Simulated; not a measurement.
## Simulated STM of Pt(211)

Wanted: filled- and empty-state images of Pt(211).

Calculated with an electronic-structure code; plane-wave DFT, r2SCAN, built-in PAW, in the first sound run; inputs show where later runs differ.

**1. The structure**

The cell holds 12 atoms: 12 Pt. Its edges and angles: a = 2.772 Å, b = 6.790 Å, c = 25.802 Å, α = 90.0°, β = 90.0°, γ = 90.0°. Vacuum lies along c.

**2. Relaxing the slab**

The structure is relaxed first, because levels and dipoles at a surface follow the positions of the outer atoms.

The input, input.yaml:

```yaml
crystal:
  lattice:
    - [2.77185858, 0.0, 0.0]
    - [0.0, 6.78963917, 0.0]
    - [0.0, 0.0, 25.8018331424]
  atoms:
    - { symbol: Pt, position: [0.5, 0.0, 0.3294339574] }
    - { symbol: Pt, position: [0.0, 0.66666667, 0.3604459651] }
    - { symbol: Pt, position: [0.5, 0.33333333, 0.3914579729] }
    - { symbol: Pt, position: [0.0, 0.0, 0.4224699806] }
    - { symbol: Pt, position: [0.5, 0.66666667, 0.4534819884] }
    - { symbol: Pt, position: [0.0, 0.33333333, 0.4844939961] }
    - { symbol: Pt, position: [0.5, 0.0, 0.5155060039] }
    - { symbol: Pt, position: [0.0, 0.66666667, 0.5465180116] }
    - { symbol: Pt, position: [0.5, 0.33333333, 0.5775300194] }
    - { symbol: Pt, position: [0.0, 0.0, 0.6085420271] }
    - { symbol: Pt, position: [0.5, 0.66666667, 0.6395540349] }
    - { symbol: Pt, position: [0.0, 0.33333333, 0.6705660426] }
kpoints:
  mp_grid: { grid: [10, 4, 1] }
hamiltonian:
  xc: r2scan
scf:
  occupations: { method: fermi_dirac, width: 0.1 }
  convergence: { dr2_threshold: 1.0e-08 }
efield:
  axis: 3
  dipole_correction: true
  ramp_position: 0.97
  ramp_width: 0.06
relax:
  f_tol: 0.015
  max_steps: 90
  constraints: [{ sites: [0, 1, 2, 3] }]
output:
  write_potential: true
  write_density: true
  volumetric_format: npy
```

Launch:

```bash
$ dft run input.yaml --threads 4 --pin off --max-ram 12288MiB --backend cpu --events-out ev --progress --plain --runs-dir out
```

Planned after this: images and spectra; another functional: hamiltonian.xc = "pbe"; another functional: hamiltonian.xc = "lda"; varying the input; the same run with other settings. Settings of the main run: cutoff 500 eV, 22×10×1 k-mesh, Fermi-Dirac occupations, smearing width 0.05 eV, surface Pt(211), biases (-0.3, -1, -2, 0.3, 1, 2) V, heights (2.5, 4) Å, PAW set soft 2.

Q: Predict the empty states, sample bias +1 V, setpoint the mean density at 4 Å.

The bright spots lie over Pt in the filled states and over Pt in the empty states, with corrugations from 0.67 to 1.3 Å. Between 3 and 5 Å the density falls as exp(−2κz) with κ from 1.15 to 1.39 Å⁻¹, so the current drops by a factor of 9.9 to 16 per ångström. On this stepped face the corrugation is mostly the profile of the step.

- work function: 5.60 eV
- filled states, sample bias -0.3 V, setpoint the mean density at 2.5 Å: corrugation 1.3 Å, highest over Pt
- filled states, sample bias -0.3 V, setpoint the mean density at 4 Å: corrugation 0.80 Å, highest over Pt
- filled states, sample bias -1 V, setpoint the mean density at 2.5 Å: corrugation 1.2 Å, highest over Pt
- filled states, sample bias -1 V, setpoint the mean density at 4 Å: corrugation 0.75 Å, highest over Pt
- filled states, sample bias -2 V, setpoint the mean density at 2.5 Å: corrugation 1.1 Å, highest over Pt
- filled states, sample bias -2 V, setpoint the mean density at 4 Å: corrugation 0.72 Å, highest over Pt
- empty states, sample bias +0.3 V, setpoint the mean density at 2.5 Å: corrugation 1.2 Å, highest over Pt
- empty states, sample bias +0.3 V, setpoint the mean density at 4 Å: corrugation 0.75 Å, highest over Pt
- empty states, sample bias +1 V, setpoint the mean density at 2.5 Å: corrugation 1.1 Å, highest over Pt
- empty states, sample bias +1 V, setpoint the mean density at 4 Å: corrugation 0.67 Å, highest over Pt
- empty states, sample bias +2 V, setpoint the mean density at 2.5 Å: corrugation 1.1 Å, highest over Pt
- empty states, sample bias +2 V, setpoint the mean density at 4 Å: corrugation 0.71 Å, highest over Pt

The Tersoff-Hamann model takes an s-wave tip and leaves out forces between tip and sample. Images nearer than 3 Å are at the edge of what it can describe. The in-plane cell was held at the value typed in, not relaxed. Spin-orbit coupling is left out, which matters for the bands of elements this heavy.

Wall times in the study that this comes from, which may hold more runs than are used here (Pt, 12 atoms), all on 4 threads of AMD EPYC 9R14 (Zen 4), shared host:

| run | level | k-mesh | cutoff | wall time |
| --- | --- | --- | --- | --- |
| relaxation of atoms | r2SCAN | 10×4×1 | 500 eV | 4.1 min |
| SCF and DOS | r2SCAN | 22×10×1 | 500 eV | 5 min |
| SCF | PBE | 22×10×1 | 420 eV | 1.9 min |
| SCF | LDA | 22×10×1 | 420 eV | 2 min |
| SCF (altered settings) | r2SCAN | 6×3×1 | 500 eV | 37 s |
| SCF (stopped at its time limit) | r2SCAN | 22×10×1 | 500 eV | 10 min |

[Logs are printed without paths, hosts, clocks, repeated set-up lines and the standing remarks that a program may print on its own settings, such as how far it seeks lower states.]

[Hosts, paths, dates, database ids (printed as entryN), source tags and the programs' standing remarks are cut or masked in the printed files.]
